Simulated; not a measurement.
# Quasiparticle gap of MoSi2N4/MoSi2N4 (MoSi2N4 type multilayer), part 2 of 3

How far does one-shot GW move the PBEsol gap of MoSi2N4/MoSi2N4 (MoSi2N4 type multilayer)?

PBEsol, then G0W0 on it, plane waves, PAW. Known limits of the many-body steps: not at the basis limit; coarse mesh for a sheet; no spin-orbit coupling.

So far: Starting point; Relaxing the structure.

### 3. The PBEsol band structure

The cheap functional maps the bands first; the places of the edges decide which points the dearer methods must see.

This step: DFT, PBEsol, plane waves, PAW.

The cell differs from the one that the last finished run ended in (c 61.400 → 56.400 Å).

The input, input.yaml:

```yaml
crystal:
  lattice:
    - [2.8791578007, 0.0, 0.0]
    - [-1.4395789003, 2.4934237969, 0.0]
    - [0.0, 0.0, 56.4]
  atoms:
    - { symbol: Mo, position: [0.0, 0.0, 0.41474025] }
    - { symbol: "N", position: [0.3333333333, 0.6666666667, 0.4365931305] }
    - { symbol: "N", position: [0.3333333333, 0.6666666667, 0.3928692636] }
    - { symbol: Si, position: [0.3333333333, 0.6666666667, 0.4673304394] }
    - { symbol: Si, position: [0.3333333333, 0.6666666667, 0.3621036953] }
    - { symbol: "N", position: [0.6666666667, 0.3333333333, 0.4762082946] }
    - { symbol: "N", position: [0.6666666667, 0.3333333333, 0.3530384025] }
    - { symbol: Mo, position: [0.0, 0.0, 0.58525975] }
    - { symbol: "N", position: [0.6666666667, 0.3333333333, 0.6071307364] }
    - { symbol: "N", position: [0.6666666667, 0.3333333333, 0.5634068695] }
    - { symbol: Si, position: [0.6666666667, 0.3333333333, 0.6378963047] }
    - { symbol: Si, position: [0.6666666667, 0.3333333333, 0.5326695606] }
    - { symbol: "N", position: [0.3333333333, 0.6666666667, 0.6469615975] }
    - { symbol: "N", position: [0.3333333333, 0.6666666667, 0.5237917054] }
  periodic: [true, true, false]
kpoints:
  mp_grid: { grid: [9, 9, 1] }
  band_path:
    path:
      - [0, 0, 0]
      - [0.5, 0, 0]
      - [0.3333333333333, 0.3333333333333, 0]
      - [0, 0, 0]
    npoints: 10
hamiltonian:
  xc: pbesol
scf:
  occupations: { method: fermi_dirac, width: 0.02 }
  n_extra_bands: 8
output:
  eigenvalues: true
  forces: true
  stress: true
  write_density: true
  write_potential: true
  elf: true
  volumetric_format: npy
```

Started as:

```bash
$ dft run input.yaml --threads 4 --pin off --max-ram 17510MiB --backend cpu --events-out ev --progress --plain --runs-dir out
```

Numbers of over 12 decimals in the logs are rounded to 6 here.

The log of the run:

```text
[...]
Crystal: 14 atoms, lattice volume = 404.893 Å³
Basis set: ecut = 420 eV, 7917 PW (Γ), exchange–correlation on 40×40×768 points (8 copies of the dense FFT grid, shifted against one another)
Bands: 50, of which v1, the nominal top of the filled ones, is band 42 counted from 1 (41 counted from 0)
Symmetry: 12 space group operations
[...]
k-points: 12 of 81
[...]
SCF iter   1: F=—  HF=-15323.817271 eV  |F-HF|=—  |Δ(HF+E_count)|=         —  Δρ=7.92e-3  dr2=2.48e-1  ethr=1.77e-3  ⟨swp⟩=15.8  Hψ=4796  notcnv=0
[...]
SCF iter   9: F=-15323.767270 eV  HF=-15323.767270 eV  |F-HF|=1.41e-8  |Δ(HF+E_count)|=   2.92e-7  Δρ=4.59e-6  dr2=9.52e-8  ethr=1.19e-10  ⟨swp⟩=27.0  Hψ=8758  notcnv=0
SCF 1 converged in 9 iterations: F = -15323.767270 eV  dr2 = 9.52e-8
[...]
NSCF: frozen V_eff on 31 k-points
[...]
SCF converged after 9 iterations
Free energy (F): -15323.767270 eV
[...]
Internal energy: -15323.767270 eV  (E = F + TS)
E sigma→0 (E₀):  -15323.767270 eV
Fermi energy:    -4.496741 eV
[...]
--- Forces (eV/Å), atoms counted from 1 ---
  atom   1  Mo    -0.00000000     0.00000000    -0.03269285
  atom   2  N     -0.00000000     0.00000000     0.00682596
  atom   3  N     -0.00000000     0.00000000    -0.02259111
  atom   4  Si    -0.00000000     0.00000000     0.00217526
  atom   5  Si    -0.00000000     0.00000000    -0.08967471
  atom   6  N      0.00000000    -0.00000000     0.00455003
  atom   7  N      0.00000000    -0.00000000    -0.03809264
  atom   8  Mo     0.00000000     0.00000000     0.03269285
  atom   9  N      0.00000000    -0.00000000     0.02259111
  atom  10  N      0.00000000    -0.00000000    -0.00682596
  atom  11  Si     0.00000000    -0.00000000     0.08967471
  atom  12  Si     0.00000000     0.00000000    -0.00217526
  atom  13  N     -0.00000000     0.00000000     0.03809264
  atom  14  N     -0.00000000     0.00000000    -0.00455003
  max |Σ_I F_I| component: 1.39e-16 eV/Å
--- 2D stress c σ (N/m, compression-positive) ---
        7.359183       0.000000       0.000000
        0.000000       7.359183       0.000000
        0.000000       0.000000       0.000000
  P = ½ c Tr σ = 7.3592 N/m
--- Band table (eV; the first three rows and the last of 12) ---
  k-point 0: bands = [... 38 lower, -8.0141, -7.3605, -5.4442, -5.3216, -2.5566, -2.5566, -2.5554, -2.5554, ... 4 higher]
  k-point 1: bands = [... 38 lower, -7.6954, -7.3295, -5.6950, -5.6426, -2.7532, -2.6723, -2.6008, -2.6004, ... 4 higher]
  k-point 2: bands = [... 38 lower, -7.8515, -7.4511, -6.4368, -6.4157, -2.6827, -2.6597, -2.6577, -2.5775, ... 4 higher]
  k-point 11: bands = [... 38 lower, -7.7403, -7.7403, -5.7871, -5.7871, -3.6442, -3.6442, -1.2087, -1.2087, ... 4 higher]
```

Elapsed: 15 s, on 4 threads of Arm Neoverse V1, shared host; peak memory 0.99 GiB.

Reading the cycles: dr2 is the Hartree energy of the density residual (eV), the measure of convergence; HF is the Harris–Foulkes estimate of the energy, which meets the free energy F at convergence.

Numbers from this step:

* filled bands: 42
* gap: 1.677 eV
* valence top at: Γ
* conduction bottom at: K
* least direct gap: 2.143 eV
* cell height: 56.40 Å
* thickness between outer atoms: 16.58 Å
* ionisation potential (top face): 5.321 eV
* electron affinity (top face): 3.644 eV

The gap is indirect, with the least direct gap 0.47 eV higher.

Electronic bands along the path, in eV, zero at the top of the highest nominally filled band:

```csv
point,band 39,band 40,band 41,band 42,band 43,band 44,band 45,band 46
Γ,-2.69,-2.04,-0.12,0.00,2.77,2.77,2.77,2.77
halfway,-2.56,-2.14,-1.27,-1.24,2.67,2.67,2.67,2.78
M,-2.12,-2.02,-1.18,-1.16,2.24,2.28,2.74,2.80
halfway,-2.27,-2.21,-0.88,-0.87,2.40,2.40,3.53,3.54
K,-2.42,-2.42,-0.47,-0.47,1.68,1.68,4.11,4.11
halfway,-2.49,-2.31,-1.46,-1.44,2.66,2.73,2.92,2.93
Γ,-2.69,-2.04,-0.12,0.00,2.77,2.77,2.77,2.77
```

ELF in the ca plane at fractional y = 0.333, with atoms of N and Si within 0.2 Å of it. It is the smooth field of the valence electrons, not physical close to the nuclei.

Ten even steps from '0' (0.00) to '9' (0.87), each cell a mean:
```
23212799983014775357897213798753477521000000
11003875896002321389668515866983123210000000
10004861697101113499428525824994311210000000
11003886896012432389778414877983234310000000
34312699873025775346886222688643577531000000
57642466530036887312332343233213788752100000
68753233210047887310111363111013788763100000
57632477631036887322442242244223788752100000
```
Columns run along c (16.0 Å, from fractional 0.43 to 0.72 of the cell), rows up along a (2.9 Å). Atoms in or near the plane, at fractional coordinates: N at (0.48, 0.67), N at (0.61, 0.67), N at (0.56, 0.67), Si at (0.64, 0.67), Si at (0.53, 0.67).

Electrostatic potential energy in the ca plane at fractional y = 0.333, with atoms of N and Si within 0.2 Å of it. With pseudopotentials it is smooth inside the atoms' cores, unlike the true potential.

Ten even steps from '0' (-61 eV) to '9' (0 eV), each cell a mean:
```
99999999999998668899998878899998766899998534
99999999999995116999999989999998511699986200
99999999999993005999999999999998400499985000
99999999999996226999999888999998622699986201
99999999999998777899998778899998767999998655
99999999999999877789987656889987778999998888
99999999999999866789887545789987678999999888
99999999999999877789988656889987778999998878
```
Columns run along c (16.0 Å, from fractional 0.26 to 0.55 of the cell; values clipped at the 3rd and 97th percentile), rows up along a (2.9 Å). Atoms in or near the plane, at fractional coordinates: N at (0.48, 0.67), N at (0.35, 0.67), Si at (0.53, 0.67).

### 4. One-shot GW

G0W0 replaces the xc potential by the self-energy, built once from these orbitals. Only a window of levels is corrected, while the sums run over the empty bands that the input names.

This step: G0W0 on PBEsol, plane waves, PAW.

Changes to input.yaml since step 3:

```diff
@@ -22,10 +22,3 @@
 kpoints:
-  mp_grid: { grid: [9, 9, 1] }
-  band_path:
-    path:
-      - [0, 0, 0]
-      - [0.5, 0, 0]
-      - [0.3333333333333, 0.3333333333333, 0]
-      - [0, 0, 0]
-    npoints: 10
+  mp_grid: { grid: [6, 6, 1] }
 hamiltonian:
@@ -33,11 +26,9 @@
 scf:
-  occupations: { method: fermi_dirac, width: 0.02 }
-  n_extra_bands: 8
-output:
-  eigenvalues: true
-  forces: true
-  stress: true
-  write_density: true
-  write_potential: true
-  elf: true
-  volumetric_format: npy
+  occupations: { method: fixed }
+  convergence: { dr2_threshold: 1.0e-10 }
+gw:
+  n_empty_bands: 277
+  ecut_chi: 45.0
+  qp_bands: [v4, c4]
+  qp_kpoints: band_edges
+  screening: { model: contour_deformation }
```

The log of the run:

```text
[...]
Crystal: 14 atoms, lattice volume = 404.893 Å³
Basis set: ecut = 420 eV, 7917 PW (Γ)
Bands: 56, of which v1, the nominal top of the filled ones, is band 42 counted from 1 (41 counted from 0)
Symmetry: 12 space group operations
[...]
k-points: 7 of 36
[...]
SCF iter   1: F=—  HF=-15323.811786 eV  |F-HF|=—  |Δ(HF+E_count)|=         —  Δρ=7.89e-3  dr2=2.47e-1  ethr=1.77e-3  ⟨swp⟩=7.3  Hψ=2307  notcnv=0  defer=79
[...]
SCF iter  13: F=-15323.763556 eV  HF=-15323.763556 eV  |F-HF|=2.35e-10  |Δ(HF+E_count)|=  4.55e-11  Δρ=7.44e-8  dr2=2.22e-11  ethr=1.00e-12  ⟨swp⟩=25.1  Hψ=2833  notcnv=0
SCF 1 converged in 13 iterations: F = -15323.763556 eV  dr2 = 2.22e-11
[...]
G₀W₀ screening: q 1/7
[... further progress lines ...]
SCF converged after 13 iterations
Free energy (F): -15323.763556 eV
[...]
Internal energy: -15323.763556 eV  (E = F + TS)
E sigma→0 (E₀):  -15323.763556 eV
Fermi energy:    -5.324811 eV
[...]
--- Band table (eV; the first three rows and the last of 7) ---
  k-point 0: bands = [... 38 lower, -8.0160, -7.3622, -5.4474, -5.3248, -2.5583, -2.5583, -2.5572, -2.5572, ... 10 higher]
  k-point 1: bands = [... 38 lower, -7.7507, -7.3986, -6.0505, -6.0300, -2.7503, -2.6474, -2.6412, -2.6403, ... 10 higher]
  k-point 2: bands = [... 38 lower, -7.8165, -7.4208, -6.7592, -6.6738, -2.5869, -2.5407, -2.5379, -2.4598, ... 10 higher]
  k-point 6: bands = [... 38 lower, -7.7411, -7.7411, -5.7883, -5.7883, -3.6478, -3.6478, -1.2097, -1.2097, ... 10 higher]
  ° read free of the cell's end (the report's vacuum.weakly_bound_levels)
--- G₀W₀: contour deformation, 6 samples at zero and on the imaginary axis and 2 off it, 36 q-points, 277 empty bands' worth ---
  eigenvalues of the whole cell's RPA ε∞ on this k-mesh (on a slab, of 1 + 4πα/V) = 1.2721, 3.8708, 3.8708; static W/v taken at q = 0 is 0.358500
  gw.qp_kpoints: band_edges: 6 of 7 stored k-points solved, in 1 pass; an edge of the gap read off the rows below is read off those points alone
    valence top: of the k-points left out ik 4 came nearest to being solved in a further pass, in band 42 (counted from 1, as in the quasiparticle table): it holds the edge there only if its correction is more favourable than any solved in that band by at least 1.385 eV; those differ by 0.248 eV
    conduction bottom: of the k-points left out ik 4 came nearest to being solved in a further pass, in band 43 (counted from 1, as in the quasiparticle table): it holds the edge there only if its correction is more favourable than any solved in that band by at least 0.753 eV; those differ by 0.273 eV
    ik  band        ε_KS         Σx   Σc(E_QP)       V_xc       Z   E_QP_lin       E_QP  E_QP is
     0    39     -8.0160   -21.2853     3.7735   -17.4012  0.7628    -8.1269    -8.1266  root
     0    40     -7.3622   -21.6142     3.7274   -17.8473  0.7693    -7.4018    -7.4018  root
     0    41     -5.4474   -20.9941     1.4827   -19.9893  0.7671    -4.9722    -4.9695  root
     0    42     -5.3248   -21.1449     1.5732   -20.0587  0.7685    -4.8405    -4.8378  root
     0    43     -2.5583   -15.1695    -3.7082   -20.1978  0.7599    -1.1904    -1.2383  root
     0    44     -2.5583   -15.1695    -3.7082   -20.1978  0.7599    -1.1904    -1.2383  root
     0    45     -2.5572   -15.1758    -3.7080   -20.2040  0.7598    -1.1889    -1.2369  root
     0    46     -2.5572   -15.1758    -3.7080   -20.2040  0.7598    -1.1889    -1.2369  root
     1    39     -7.7507   -21.6617     3.7581   -17.9378  0.7633    -7.7166    -7.7166  root
     1    40     -7.3986   -21.7531     3.7477   -17.9994  0.7676    -7.4047    -7.4047  root
     1    41     -6.0505   -20.8867     1.7957   -19.5205  0.7624    -5.6236    -5.6210  root
     1    42     -6.0300   -20.8881     1.8101   -19.5045  0.7630    -5.6060    -5.6035  root
     1    43     -2.7503   -14.6171    -3.7207   -19.5658  0.7689    -1.4856    -1.5223  root
     1    44     -2.6474   -14.8184    -3.7044   -19.7784  0.7662    -1.3507    -1.3918  root
     1    45     -2.6412   -15.4171    -3.7823   -20.5254  0.7604    -1.2674    -1.3152  root
     1    46     -2.6403   -15.4189    -3.7823   -20.5275  0.7604    -1.2661    -1.3140  root
     2    39     -7.8165   -21.1921     3.7357   -17.3254  0.7618    -7.9478    -7.9475  root
     2    40     -7.4208   -21.4982     3.7013   -17.7168  0.7667    -7.5010    -7.5008  root
     2    41     -6.7592   -20.2352     1.9565   -18.5986  0.7600    -6.4409    -6.4392  root
     2    42     -6.6738   -20.4910     2.0945   -18.7055  0.7616    -6.3664    -6.3649  root
     2    43     -2.5869   -13.3796    -4.0507   -18.6407  0.7736    -1.3399    -1.3764  root
     2    44     -2.5407   -16.2473    -4.2208   -21.8440  0.7568    -1.1081    -1.1648  root
     2    45     -2.5379   -16.2549    -4.2211   -21.8525  0.7567    -1.1046    -1.1615  root
     2    46     -2.4598   -14.1025    -4.0199   -19.3822  0.7665    -1.1547    -1.2000  root
     3    39     -7.4481   -21.7806     3.5385   -18.5062  0.7579    -7.1851    -7.1840  root
     3    40     -7.3419   -21.4797     3.8035   -17.5306  0.7675    -7.4879    -7.4875  root
     3    41     -6.5063   -20.0346     1.8877   -18.4415  0.7682    -6.2130    -6.2117  root
     3    42     -6.4871   -20.1520     1.9251   -18.5250  0.7678    -6.1903    -6.1890  root
     3    43     -3.0824    -8.8289    -4.1204   -13.9969  0.8027    -2.0137    -2.0349  root
     3    44     -3.0480    -8.6001    -4.1313   -13.7929  0.8029    -1.9644    -1.9865  root
     3    45     -2.5827    -9.6126    -4.2052   -14.9609  0.7934    -1.4087    -1.4395  root
     3    46     -2.5260    -8.9129    -4.2348   -14.2960  0.7974    -1.3475    -1.3776  root
     5    39     -7.7024   -21.4130     3.7855   -17.4732  0.7623    -7.8572    -7.8568  root
     5    40     -7.5392   -21.5691     3.8211   -17.6151  0.7655    -7.6724    -7.6720  root
     5    41     -6.4414   -20.8217     1.8488   -19.4003  0.7629    -6.0165    -6.0139  root
     5    42     -6.3980   -20.9653     1.9334   -19.4545  0.7634    -5.9779    -5.9754  root
     5    43     -2.8060   -16.7560    -3.7534   -21.8282  0.7574    -1.4392    -1.4872  root
     5    44     -2.7844   -16.8833    -3.7500   -21.9604  0.7565    -1.4077    -1.4572  root
     5    45     -1.7269   -11.4582    -4.5742   -17.2627  0.7768    -0.4558    -0.4966  root
     5    46     -1.6450   -13.7094    -4.6679   -19.6804  0.7595    -0.2866    -0.3419  root
     6    39     -7.7411   -21.0233     3.5449   -17.2428  0.7641    -7.9779    -7.9767  root
     6    40     -7.7411   -21.0233     3.5449   -17.2428  0.7641    -7.9779    -7.9767  root
     6    41     -5.7883   -20.9002     1.4183   -20.0282  0.7683    -5.2453    -5.2420  root
     6    42     -5.7883   -20.9002     1.4183   -20.0282  0.7683    -5.2453    -5.2420  root
     6    43     -3.6478   -17.1377    -3.1464   -21.5657  0.7634    -2.3287    -2.3663  root
     6    44     -3.6478   -17.1377    -3.1464   -21.5657  0.7634    -2.3287    -2.3663  root
     6    45     -1.2097   -15.9851    -4.9566   -22.2612  0.7372     0.1817     0.1098  root
     6    46     -1.2097   -15.9851    -4.9566   -22.2612  0.7372     0.1817     0.1098  root
```

Run time: 2.7 min. Hardware: 4 threads; peak memory 2.1 GiB; 10 min of CPU time.

This step gave:

- bands summed: 319
- plane waves in the screening matrix: 307
- q-points in the mesh: 36
- G0W0 gap on the mesh: 2.472 eV
- k of the valence top: 0, 0, 0
- k of the conduction bottom: 0.3333, 0.3333, 0
- starting gap on the mesh: 1.677 eV
- Z at the valence top: 0.7685
- Z at the conduction bottom: 0.7634
- least direct G0W0 gap on the computed points: 2.876 eV

The gap on the mesh goes from 1.68 eV to 2.47 eV, a correction of +0.79 eV. Between the two edge states, bare exchange in place of the xc potential would open the gap by 5.51 eV, and correlation takes back 4.72 eV.

Limits: finite bands, cutoff and mesh; coarse mesh for a sheet; no spin-orbit coupling. v1 is the top filled band, c1 the lowest empty one. The levels before and after the correction (eV, zero at the valence-band top of each column):

```
           conduction bottom  valence top
Kohn-Sham               1.68         0.00
     G0W0               2.47         0.00
```

```
                           level  occupation  energy (eV)
Kohn-Sham                   Γ v3           2       -2.037
Kohn-Sham                   Γ v2           2       -0.123
Kohn-Sham                   Γ v1           2        0.000
Kohn-Sham                Γ c1-c3           0        2.766
Kohn-Sham     (0.333 0.333 0) v3           2       -2.416
Kohn-Sham  (0.333 0.333 0) v2-v1           2       -0.464
Kohn-Sham  (0.333 0.333 0) c1-c2           0        1.677
Kohn-Sham     (0.333 0.333 0) c3           0        4.115
     G0W0                   Γ v3           2       -2.564
     G0W0                   Γ v2           2       -0.132
     G0W0                   Γ v1           2        0.000
     G0W0                Γ c1-c3           0        3.600
     G0W0     (0.333 0.333 0) v3           2       -3.139
     G0W0  (0.333 0.333 0) v2-v1           2       -0.404
     G0W0  (0.333 0.333 0) c1-c2           0        2.472
     G0W0     (0.333 0.333 0) c3           0        4.948
```

The parts of the quasiparticle energy at the two band edges (eV; QP = start + Σx + Σc − Vxc):

```csv
run,edge,start,Σx,Σc,Vxc,Z,QP
G0W0,valence top,-5.32,-21.14,1.57,-20.06,0.77,-4.84
G0W0,conduction bottom,-3.65,-17.14,-3.15,-21.57,0.76,-2.37
```

(Continued in part 3 of 3.)

[Paths, hosts, dates, memory and timing lines, banners, echoed tables and standing remarks are left out of the program output.]

[Logs are printed without paths, hosts, clocks, repeated set-up lines and the standing remarks that a program may print on its own settings, such as how far it seeks lower states.]

[Runs of the session that timed out or met a known fault of the program may be left out.]

[Cells called generated may have been cut or substituted from an entry of the Crystallography Open Database or the Materials Project.]

[Hosts, paths, dates, database ids (printed as entryN), source tags and the programs' standing remarks are cut or masked in the printed files.]
